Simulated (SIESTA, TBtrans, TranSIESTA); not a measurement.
# 1,2-ethanediamine between two Cu chains: electron transport, part 2 of 6

Wanted: T(E) and the current-voltage curve of 1,2-ethanediamine between two Cu chains. The current runs along the third cell vector; the first and last atoms are layers of the leads.

SIESTA 5.4.2, TranSIESTA 5.4.2 and TBtrans 5.4.2; LDA, numerical atomic orbitals (DZP), PseudoDojo norm-conserving files converted to PSML; Green functions with half-infinite leads (the session's first sound run).

So far. Step 2 (Bulk run of the lead): SIESTA lists orbital radii in bohr. The longest on the lead's atoms, 6.23 bohr, is 3.30 Å, so two such orbitals overlap up to 6.59 Å; the nearest atoms of layers two apart are 11.50 Å apart. The projectors of the pseudopotentials let the Hamiltonian reach a little farther than the overlap.

**3. Self-consistent junction, 0 V**

This step: LDA, numerical atomic orbitals (DZP), PseudoDojo norm-conserving files converted to PSML; open system by non-equilibrium Green functions (TranSIESTA 5.4.2).

Now the junction itself. A periodic cycle gives a start, then the density is found from Green functions with open boundaries, summed on a complex contour that starts below the deepest valence shell.

The input, DEV.fdf:

```
SystemLabel DEV
NumberOfAtoms 24
NumberOfSpecies 4
%block ChemicalSpeciesLabel
  1 29 Cu
  2 7 N
  3 1 H
  4 6 C
%endblock ChemicalSpeciesLabel
LatticeConstant 1.0 Ang
%block LatticeVectors
  9.047603 0.000000 0.000000
  0.000000 9.000000 0.000000
  0.000000 0.000000 32.553994
%endblock LatticeVectors
AtomicCoordinatesFormat Ang
%block AtomicCoordinatesAndAtomicSpecies
  4.523802 4.500000 1.150000 1
  4.523802 4.500000 3.450000 1
  4.523802 4.500000 5.750000 1
  4.523802 4.500000 8.050000 1
  4.523802 4.500000 10.350000 1
  4.523802 4.500000 12.650000 1
  3.857497 4.500000 14.503898 2
  3.250004 5.313600 14.599760 3
  3.250012 3.686393 14.599765 3
  5.488308 5.381605 15.463606 3
  5.488312 3.618414 15.463616 3
  4.847592 4.500009 15.578552 4
  4.200017 4.500018 16.975442 4
  3.559313 5.381623 17.090381 3
  3.559286 3.618433 17.090383 3
  5.797594 3.686398 17.954230 3
  5.797603 5.313607 17.954242 3
  5.190110 4.500005 18.050097 2
  4.523802 4.500000 19.903994 1
  4.523802 4.500000 22.203994 1
  4.523802 4.500000 24.503994 1
  4.523802 4.500000 26.803994 1
  4.523802 4.500000 29.103994 1
  4.523802 4.500000 31.403994 1
%endblock AtomicCoordinatesAndAtomicSpecies
XC.Functional LDA
XC.Authors PW92
PAO.BasisSize DZP
PAO.EnergyShift 0.01 Ry
PAO.SplitNorm 0.15
Mesh.Cutoff 300 Ry
ElectronicTemperature 300 K
Spin non-polarized
MaxSCFIterations 200
SCF.MustConverge true
SCF.DM.Tolerance 0.002
SCF.H.Tolerance 0.03 eV
TS.SCF.DM.Tolerance 0.0001
TS.SCF.H.Tolerance 2.205e-04 Ry
SCF.Mixer.Method Pulay
SCF.Mixer.Weight 0.1
SCF.Mixer.History 10
WriteMullikenPop 1
%block kgrid.MonkhorstPack
  1 0 0 0.0
  0 1 0 0.0
  0 0 5 0.0
%endblock kgrid.MonkhorstPack
%block TS.Elecs
  Left
  Right
%endblock TS.Elecs
%block TS.Elec.Left
  HS ELEC.TSHS
  chemical-potential Left
  semi-inf-direction -A3
  electrode-position 1
  bulk true
  Eta 0.0001 eV
  Out-of-core true
  tbt.Out-of-core false
%endblock TS.Elec.Left
%block TS.Elec.Right
  HS ELEC.TSHS
  chemical-potential Right
  semi-inf-direction +A3
  electrode-position end -1
  bulk true
  Eta 0.0001 eV
  Out-of-core true
  tbt.Out-of-core false
%endblock TS.Elec.Right
%block TS.ChemPots
  Left
  Right
%endblock TS.ChemPots
%block TS.ChemPot.Left
  mu V/2
  contour.eq
    begin
      C-Left
      T-Left
    end
%endblock TS.ChemPot.Left
%block TS.Contour.C-Left
  part circle
  from -130.0 eV + V/2 to -10 kT + V/2
  points 40
  method g-legendre
%endblock TS.Contour.C-Left
%block TS.Contour.T-Left
  part tail
  from prev to inf
  points 10
  method g-fermi
%endblock TS.Contour.T-Left
%block TS.ChemPot.Right
  mu -V/2
  contour.eq
    begin
      C-Right
      T-Right
    end
%endblock TS.ChemPot.Right
%block TS.Contour.C-Right
  part circle
  from -130.0 eV - V/2 to -10 kT - V/2
  points 40
  method g-legendre
%endblock TS.Contour.C-Right
%block TS.Contour.T-Right
  part tail
  from prev to inf
  points 10
  method g-fermi
%endblock TS.Contour.T-Right
TS.Elecs.Neglect.Principal true
TS.Contours.Eq.Pole 2.5 eV
%block TS.Contours.nEq
  neq
%endblock TS.Contours.nEq
%block TS.Contour.nEq.neq
  part line
  from -|V|/2 - 5 kT to |V|/2 + 5 kT
  delta 0.02 eV
  method mid-rule
%endblock TS.Contour.nEq.neq
SaveElectrostaticPotential true
DM.UseSaveDM true
SolutionMethod transiesta
TS.Voltage 0 eV
TS.SCF.dQ.Converge false
TS.Contours.nEq.Eta 0.005 eV
```

Command:

```console
OMP_NUM_THREADS=1 mpirun -n 4 siesta DEV.fdf > main.scf0.out
```

The program printed:

```text
[set-up: chosen lines alone; mixer, timer, moment and ruler lines and repeats of a warning are left out throughout]
                           *  WELCOME TO SIESTA  *
reinit: Reading from file DEV.fdf
reinit: System Label: DEV
Semicore shell(s) with  8 electrons included in the valence for Cu
# WARNING: This information might be incomplete!
siesta: System type = chain
initatomlists: Number of atoms, orbitals, and projectors:     24   320   288
redata: Spin configuration                          = none
redata: Mesh Cutoff                                 =   300.0000 Ry
redata: Max. number of SCF Iter                     =      200
Total number of electrons:   254.000000
siesta: k-grid: Number of k-points = 3
ts: Voltage                                         =    0.0000 Volts
ts: Electronic temperature                          =  300.000000 K
ts: Solution method                                 =    BTD
ts:           >> Electrodes <<
ts: >> Left
ts:   Semi-infinite direction for electrode         = negative wrt. E3
ts:   Chemical shift                                =    0.000000 eV
ts:   Electronic temperature                        =  300.000000 K
ts:   Bulk H, S in electrode region                 =    T
ts: >> Right
ts:   Semi-infinite direction for electrode         = positive wrt. E3
ts:   Chemical shift                                =    0.000000 eV
ts:   Electronic temperature                        =  300.000000 K
ts:   Bulk H, S in electrode region                 =    T
ts:            >> Residual contour <<
ts:    Number of poles                              =   16
ts:          >> Equilibrium contour <<
 Left principal cell is perfect!
 Right principal cell is perfect!
Attempting to read DM, EDM from TSDE file... Failed...
Attempting to read DM from file... Failed...
transiesta: Initialization run using siesta
InitMesh: MESH = 96 x 96 x 360 = 3317760
InitMesh: Mesh cutoff (required, used) =   300.000   311.155 Ry
[...]
iscf     Eharris(eV)        E_KS(eV)     FreeEng(eV)     dDmax    Ef(eV) dHmax(eV)
   scf:    1   -57488.577927   -61069.247842   -61069.466596  3.977204  1.583236135.042413
   scf:    2   -49196.556444   -58687.483036   -58687.555304  4.749288  2.241342439.419483
   scf:    3   -63225.600408   -62807.051581   -62807.064239  1.783620 -3.657768 27.825543
   scf:    4   -62798.403211   -62804.158402   -62804.187589  0.139827 -3.613853 26.666182
   scf:    5   -62757.604372   -62785.840866   -62785.966505  0.485025 -3.703166 41.817601
   scf:    6   -62790.608527   -62788.245070   -62788.372049  0.025614 -3.724013 40.488877
   scf:    7   -62780.660833   -62791.374808   -62791.486449  0.429708 -3.917823 49.739002
   scf:    8   -62814.578813   -62819.553653   -62819.658477  0.716379 -4.030241  7.692956
   scf:    9   -62819.262654   -62819.409111   -62819.513593  0.004430 -4.026623  7.862663
   scf:   10   -62706.868380   -62784.149782   -62784.262363  0.756378 -3.949253 50.548525
   scf:   11   -62833.366754   -62823.521904   -62823.541845  0.701194 -4.231103  6.725011
   scf:   12   -62822.702756   -62823.135585   -62823.152802  0.018640 -4.230150  8.137698
   scf:   13   -62819.848689   -62821.641990   -62821.681632  0.053745 -4.195830 12.301423
   scf:   14   -62809.607487   -62816.663891   -62816.745191  0.220190 -4.152338 22.854326
   scf:   15   -62825.058582   -62821.480321   -62821.529376  0.167927 -4.191505 13.286015
   scf:   16   -62824.796772   -62823.368414   -62823.405165  0.057620 -4.230892  7.640886
   scf:   17   -62823.604921   -62823.490716   -62823.523894  0.014014 -4.243043  6.996212
   scf:   18   -62823.733584   -62823.616599   -62823.647198  0.015766 -4.257650  6.424655
   scf:   19   -62824.083593   -62823.862603   -62823.895835  0.024924 -4.285159  5.139602
   scf:   20   -62820.989920   -62823.593730   -62823.687065  0.225419 -4.328729  3.622939
   scf:   21   -62823.445599   -62824.257237   -62824.303861  0.191344 -4.316787  2.694644
   scf:   22   -62824.138242   -62824.346978   -62824.417502  0.076855 -4.327795  0.751329
   scf:   23   -62824.229410   -62824.295127   -62824.368903  0.017678 -4.338024  1.487034
   scf:   24   -62824.401858   -62824.354749   -62824.423562  0.019755 -4.340874  1.014499
[... further lines left out ...]
ts-q:   101.356    75.632     0.435    75.632     0.435 -0.744E-01
ts-scf:    2   -74500.061086   -74502.648171   -74502.648171  0.044566 -4.338962  1.699150
ts-q:   101.529    75.632     0.434    75.632     0.433  0.962E-01
ts-scf:    3   -74504.220360   -74503.420613   -74503.420613  0.024404 -4.338962  0.372307
ts-q:   101.474    75.632     0.420    75.632     0.420  0.138E-01
ts-scf:    4   -74501.587919   -74502.543069   -74502.543069  0.020432 -4.338962  0.210520
ts-q:   101.486    75.632     0.420    75.632     0.420  0.263E-01
ts-scf:    5   -74502.680447   -74502.607026   -74502.607026  0.001991 -4.338962  0.071787
ts-q:   101.488    75.632     0.420    75.632     0.420  0.279E-01
ts-scf:    6   -74502.617922   -74502.611851   -74502.611851  0.000462 -4.338962  0.051163
ts-q:   101.496    75.632     0.419    75.632     0.419  0.349E-01
ts-scf:    7   -74502.664595   -74502.635602   -74502.635602  0.001927 -4.338962  0.046743
ts-q:   101.492    75.632     0.420    75.632     0.420  0.318E-01
ts-scf:    8   -74502.636970   -74502.637537   -74502.637537  0.000718 -4.338962  0.009035
ts-q:   101.492    75.632     0.419    75.632     0.419  0.298E-01
ts-scf:    9   -74502.593821   -74502.616460   -74502.616460  0.000856 -4.338962  0.021681
ts-q:   101.494    75.632     0.419    75.632     0.419  0.332E-01
ts-scf:   10   -74502.670635   -74502.642249   -74502.642249  0.000599 -4.338962  0.017432
ts-q:   101.493    75.632     0.419    75.632     0.419  0.309E-01
ts-scf:   11   -74502.608534   -74502.626275   -74502.626275  0.000395 -4.338962  0.006910
ts-q:   101.493    75.632     0.419    75.632     0.419  0.318E-01
ts-scf:   12   -74502.640114   -74502.632843   -74502.632843  0.000144 -4.338962  0.002967
ts-q:   101.493    75.632     0.419    75.632     0.419  0.315E-01
ts-scf:   13   -74502.627299   -74502.630209   -74502.630209  0.000071 -4.338962  0.000693
SCF Convergence by DM+H criterion
max |DM_out - DM_in|         :     0.0000705589
max |H_out - H_in|      (eV) :     0.0006929082
     Q(TS) - Q(dev)          :     0.0314825877
SCF cycle converged after 13 iterations
[...]
siesta: E_KS(eV) =           -62824.9666
[...]
Max    1.096110    constrained
[...]
Max    1.096110    constrained
[...]
transiesta: Charge distribution, target =    254.00000
Total charge                  [Q]  :    254.03148
Device                        [D]  :    101.49301
Left                          [E1] :    75.63244
Left                 / device [C1] :     0.41914
Right                         [E2] :    75.63246
Right                / device [C2] :     0.41915
Other                         [O]  :      0.43529
Excess charge                [dQ]  :  3.14826E-02
[...]
siesta: Final energy (eV):
siesta:  Band Struct. =   -9018.799106
siesta:       Kinetic =   29275.042996
siesta:       Hartree =   54094.115828
siesta:         Edftu =       0.000000
siesta:       Eso     =       0.000000
siesta:    Ext. field =       0.000000
siesta:         Exch. =   -7293.030043
siesta:         Corr. =    -581.462542
siesta:     Bulk bias =       0.000000
siesta:   Exch.-corr. =   -7874.492585
siesta:  Ion-electron = -138253.797284
siesta:       Ion-ion =     -65.835575
siesta:       Ekinion =       0.000000
siesta: D3 dispersion =       0.000000
siesta:         Total =  -62824.966620
ts:         E-dN  =       0.000000
ts:     Band Stru =   -3302.519324
ts:       Kinetic =   10244.532172
ts:      Ion-elec = -130900.950050
ts:         Total =  -74502.630209
siesta:         Fermi =      -4.338962
siesta: Atomic forces (eV/Ang):
siesta:      1   -0.019477   -0.000000    0.065813
siesta:      2   -0.020814   -0.000000   -0.118863
siesta:      3    0.017475    0.000000    0.270680
siesta:      4    0.074808    0.000000    0.323126
siesta:      5   -0.051355    0.000000   -0.423830
siesta:      6   -0.273144   -0.000001   -0.746230
siesta:      7    1.096092   -0.000034   -0.571887
siesta:      8   -0.523531    0.775645   -0.101630
siesta:      9   -0.523485   -0.775605   -0.101625
siesta:     10    0.525749    0.672665   -0.159898
siesta:     11    0.525737   -0.672657   -0.159877
siesta:     12   -1.072183   -0.000009    0.671624
siesta:     13    1.072211   -0.000007   -0.671637
siesta:     14   -0.525758    0.672684    0.159893
siesta:     15   -0.525768   -0.672683    0.159888
siesta:     16    0.523506   -0.775622    0.101623
siesta:     17    0.523510    0.775604    0.101632
siesta:     18   -1.096110    0.000017    0.571850
siesta:     19    0.273148    0.000002    0.746219
siesta:     20    0.051347    0.000000    0.423962
siesta:     21   -0.074800   -0.000001   -0.323426
siesta:     22   -0.017476   -0.000000   -0.270536
siesta:     23    0.020813    0.000000    0.118844
siesta:     24    0.019480    0.000000   -0.065761
siesta: ----------------------------------------
siesta:    Tot   -0.000023    0.000001   -0.000047
[...]
WARNING: BASIS_ENTHALPY and BASIS_HARRIS_ENTHALPY files are deprecated. They will be removed in future releases.
[...]
Mulliken Atomic Populations:
Atom #   charge [q] valence [e]  Species
     1    -0.003989   19.003989  Cu
     2    -0.010193   19.010193  Cu
     3    -0.019321   19.019321  Cu
     4    -0.026149   19.026149  Cu
     5    -0.119882   19.119882  Cu
     6    -0.022845   19.022845  Cu
     7     0.311880    4.688120  N
     8    -0.085838    1.085838  H
     9    -0.085837    1.085837  H
    10    -0.151101    1.151101  H
    11    -0.151101    1.151101  H
    12     0.348651    3.651349  C
    13     0.348651    3.651349  C
    14    -0.151100    1.151100  H
    15    -0.151101    1.151101  H
    16    -0.085837    1.085837  H
    17    -0.085837    1.085837  H
    18     0.311881    4.688119  N
    19    -0.022845   19.022845  Cu
    20    -0.119891   19.119891  Cu
    21    -0.026081   19.026081  Cu
    22    -0.019413   19.019413  Cu
    23    -0.010178   19.010178  Cu
    24    -0.004005   19.004005  Cu
--------------------
 Total    -0.031483
[...]
dhscf: Vacuum level (max, mean) =    0.094490   -0.586223 eV
[...]
Job completed
Job completed
```

It took 50 s on 4 MPI ranks of Intel Xeon Platinum 8375C at 2.90GHz (Ice Lake), shared host; peak memory 1.2 GiB.

This step gave:

```yaml
orbitals: 320
excess_charge_of_the_open_region: 0.0315 e
```

The open region is not held to a fixed charge; it ends 0.032 electron over neutrality, which can shift levels. The largest force on an atom between the electrode layers and over 3 Å from them is 1.3 eV/Å, so this geometry lies well off its minimum at this level.

**4. T(E) at 0 V**

This step: LDA, numerical atomic orbitals (DZP), PseudoDojo norm-conserving files converted to PSML; open system by non-equilibrium Green functions (TBtrans 5.4.2).

With the Hamiltonian fixed, the transmission follows on an energy grid along the real axis; no further self-consistency is needed.

The input, TBT.fdf:

```
TS.Voltage 0 eV
%block TBT.k
  1 0 0 0.0
  0 1 0 0.0
  0 0 1 0.0
%endblock TBT.k
%block TBT.Contour.line
  from -2.0125 eV to 2.0125 eV
  delta 0.025 eV
  method mid-rule
%endblock TBT.Contour.line
TBT.T.Bulk true
TBT.DOS.Gf true
TBT.T.Eig 3
TBT.Elecs.Eta 0.0001 eV
TBT.DOS.A true
TBT.Current.Orb true
%include DEV.fdf
```

Command:

```console
OMP_NUM_THREADS=1 mpirun -n 4 tbtrans TBT.fdf > main.tbt0.out
```

The program printed:

```text
[set-up: chosen lines alone; mixer, timer, moment and ruler lines and repeats of a warning are left out throughout]
                           *  WELCOME TO TBtrans  *
reinit: Reading from file TBT.fdf
reinit: System Label: DEV
tbt: Number of transport k-points = 1
tbt: Electronic temperature (reference)             =  300.0000 K
tbt: No applied bias
tbt:           >> Electrodes <<
tbt: >> Left
tbt:   Chemical shift                               =    0.000000 eV
tbt:   Electronic temperature                       =  300.000000 K
tbt:   Electrode self-energy imaginary Eta          =  0.1000E-03 eV
tbt: >> Right
tbt:   Chemical shift                               =    0.000000 eV
tbt:   Electronic temperature                       =  300.000000 K
tbt:   Electrode self-energy imaginary Eta          =  0.1000E-03 eV
ts:              >> TBtrans contour <<
 Left principal cell is perfect!
 Right principal cell is perfect!
Region (16): [A]-device
  [ 5 -- 20 ]
  [ 1 -- 4 ]
  [ 5 -- 6 ]
  [ 21 -- 24 ]
  [ 19 -- 20 ]
Region (4): [TRI] device region
tbt: [memory] sum of electrode and sparse: 1.521 MB
tbt: Estimated file size of DEV.TBT.nc: 11.586 MB
[...]
Currents (ensure entire Fermi function window):
Left -> Right, V [V] / I [A]:  0.00000     V /  0.00000     A
Left -> Right, V [V] / P [W]:  0.00000     V /  0.00000     W
```

Elapsed: 4.8 s, on 4 MPI ranks; peak memory 0.21 GiB.

Numbers from this step:

```
transmission at the Fermi level : 0.01690
open channels of the lead       : 0.9996
conductance                     : 0.01814 G₀
thermopower                     : 19.51 μV/K
```

One spin. Transmission against energy, zero at the Fermi level:

```csv
energy (eV),transmission
-2.000,0.00123
-1.800,0.958
-1.750,0.996
-1.600,2.8e-5
-1.400,0.0178
-1.200,0.0230
-1.000,0.0207
-0.800,0.0182
-0.600,0.0176
-0.400,0.0182
-0.200,0.0192
0.000,0.0169
0.200,0.0130
0.400,0.0115
0.600,0.0108
0.800,0.0106
1.000,0.0108
1.200,0.0116
1.400,0.0130
1.600,0.0154
1.800,0.0197
2.000,0.0277
```

Mulliken DOS an atom, one spin over height of the atomic layer and energy from the Fermi level.

log10 of the mean of each cell in states/eV. Values, 12 rows by 8 columns:
```
-1.2 -1.1 -1.6 -1.9 -1.9 -1.6 -1.1 -1.2
-1.2 -1.0 -1.9 -2.2 -2.2 -1.9 -1.0 -1.2
-1.2 -1.0 -2.0 -2.4 -2.4 -2.0 -1.0 -1.2
-1.2 -1.0 -2.1 -2.6 -2.6 -2.1 -1.0 -1.2
-1.2 -0.9 -2.1 -2.7 -2.7 -2.1 -0.9 -1.2
-0.9 -0.8 -2.1 -2.7 -2.7 -2.1 -0.8 -0.9
 0.5 -0.4 -2.0 -2.6 -2.6 -2.0 -0.4  0.5
 0.5 -0.4 -2.1 -2.6 -2.6 -2.1 -0.4  0.5
 0.2 -0.3 -2.1 -2.6 -2.6 -2.1 -0.3  0.2
-0.1  0.2 -2.0 -2.6 -2.6 -2.0  0.2 -0.1
-0.4  0.3 -1.9 -2.4 -2.4 -1.9  0.3 -0.4
-0.2  0.4 -1.8 -2.1 -2.1 -1.8  0.4 -0.2
```
Columns: height of the atomic layer (Å) from 10.3 to 22.2 (not evenly spaced); rows upwards: energy from the Fermi level (eV) from -2 to 2.

One spin. The open channels of the lead by energy, zero at the Fermi level:

| energy (eV) | open channels of the lead |
| --- | --- |
| -2.000 | 1.000 |
| -1.900 | 1.000 |
| -1.800 | 1.000 |
| -1.700 | 1.000 |
| -1.600 | 1.000 |
| -1.500 | 2.99 |
| -1.400 | 3.00 |
| -1.300 | 3.00 |
| -1.200 | 3.00 |
| -1.100 | 3.99 |
| -1.000 | 4.00 |
| -0.900 | 4.00 |
| -0.800 | 4.00 |
| -0.700 | 4.00 |
| -0.600 | 4.00 |
| -0.500 | 5.98 |
| -0.400 | 5.98 |
| -0.300 | 5.98 |
| -0.200 | 4.00 |
| -0.100 | 3.99 |
| 0.000 | 1.000 |
| 0.100 | 1.000 |
| 0.200 | 1.000 |
| 0.300 | 1.000 |
| 0.400 | 1.000 |
| 0.500 | 1.000 |
| 0.600 | 1.000 |
| 0.700 | 1.000 |
| 0.800 | 1.000 |
| 0.900 | 1.000 |
| 1.000 | 1.000 |
| 1.100 | 1.000 |
| 1.200 | 1.000 |
| 1.300 | 1.000 |
| 1.400 | 1.000 |
| 1.500 | 1.000 |
| 1.600 | 1.000 |
| 1.700 | 1.000 |
| 1.800 | 1.000 |
| 1.900 | 1.000 |
| 2.000 | 1.000 |

The eigenchannel transmission by energy, zero at the Fermi level:

```
energy (eV)  channel 1  channel 2  channel 3
     -2.000    0.00123    1.5e-12    5.7e-14
     -1.900     7.4e-7     1.7e-7    5.7e-14
     -1.800      0.958     2.0e-9    3.4e-11
     -1.700      0.485    2.3e-10    8.0e-14
     -1.600     2.8e-5     3.0e-7    1.8e-11
     -1.500    0.00727    0.00131     1.7e-8
     -1.400     0.0172     5.9e-4     1.1e-6
     -1.300     0.0256     1.6e-4     7.0e-5
     -1.200     0.0225     4.3e-4     4.0e-5
     -1.100     0.0234     2.9e-4     1.4e-5
     -1.000     0.0203     3.5e-4     3.1e-5
     -0.900     0.0187     3.8e-4     3.9e-5
     -0.800     0.0178     4.1e-4     4.4e-5
     -0.700     0.0173     4.4e-4     4.6e-5
     -0.600     0.0171     4.6e-4     4.9e-5
     -0.500     0.0172     4.9e-4     5.2e-5
     -0.400     0.0176     5.1e-4     5.6e-5
     -0.300     0.0182     5.0e-4     6.2e-5
     -0.200     0.0187     4.1e-4     8.5e-5
     -0.100     0.0177     1.8e-4     4.5e-5
      0.000     0.0169    1.4e-10    7.0e-12
      0.100     0.0143    4.1e-12    1.3e-13
      0.200     0.0130    8.0e-13    3.2e-14
      0.300     0.0121    2.6e-13    3.1e-14
      0.400     0.0115    1.1e-13    3.0e-14
      0.500     0.0110    5.9e-14    2.9e-14
      0.600     0.0108    3.5e-14    2.8e-14
      0.700     0.0106    2.7e-14    2.3e-14
      0.800     0.0106    2.6e-14    1.7e-14
      0.900     0.0107    2.5e-14    1.4e-14
      1.000     0.0108    2.4e-14    1.2e-14
      1.100     0.0111    2.3e-14    1.1e-14
      1.200     0.0116    2.2e-14    1.0e-14
      1.300     0.0122    2.1e-14    1.1e-14
      1.400     0.0130    2.1e-14    1.1e-14
      1.500     0.0140    2.1e-14    1.2e-14
      1.600     0.0154    2.3e-14    1.2e-14
      1.700     0.0172    2.8e-14    1.1e-14
      1.800     0.0197    3.6e-14    9.4e-15
      1.900     0.0230    5.1e-14    7.3e-15
      2.000     0.0277    7.5e-14    4.7e-15
```

The conductance is 0.0181 G0. The thermopower is positive, since T(E) falls through the Fermi level. By hand: With G0 = 2e²/h = 77.48 µS, G = 0.0181 × 77.48 µS = 1.41 µS, a resistance of 711 kΩ.

(Continued in part 3 of 6.)

[Logs are printed without paths, hosts, clocks, repeated set-up lines and the standing remarks that a program may print on its own settings, such as how far it seeks lower states.]

[Hosts, paths, dates, database ids (printed as entryN), source tags and the programs' standing remarks are cut or masked in the printed files.]

[The hand estimate by Mott's formula is printed only where it lies within 25 % of the full integral.]
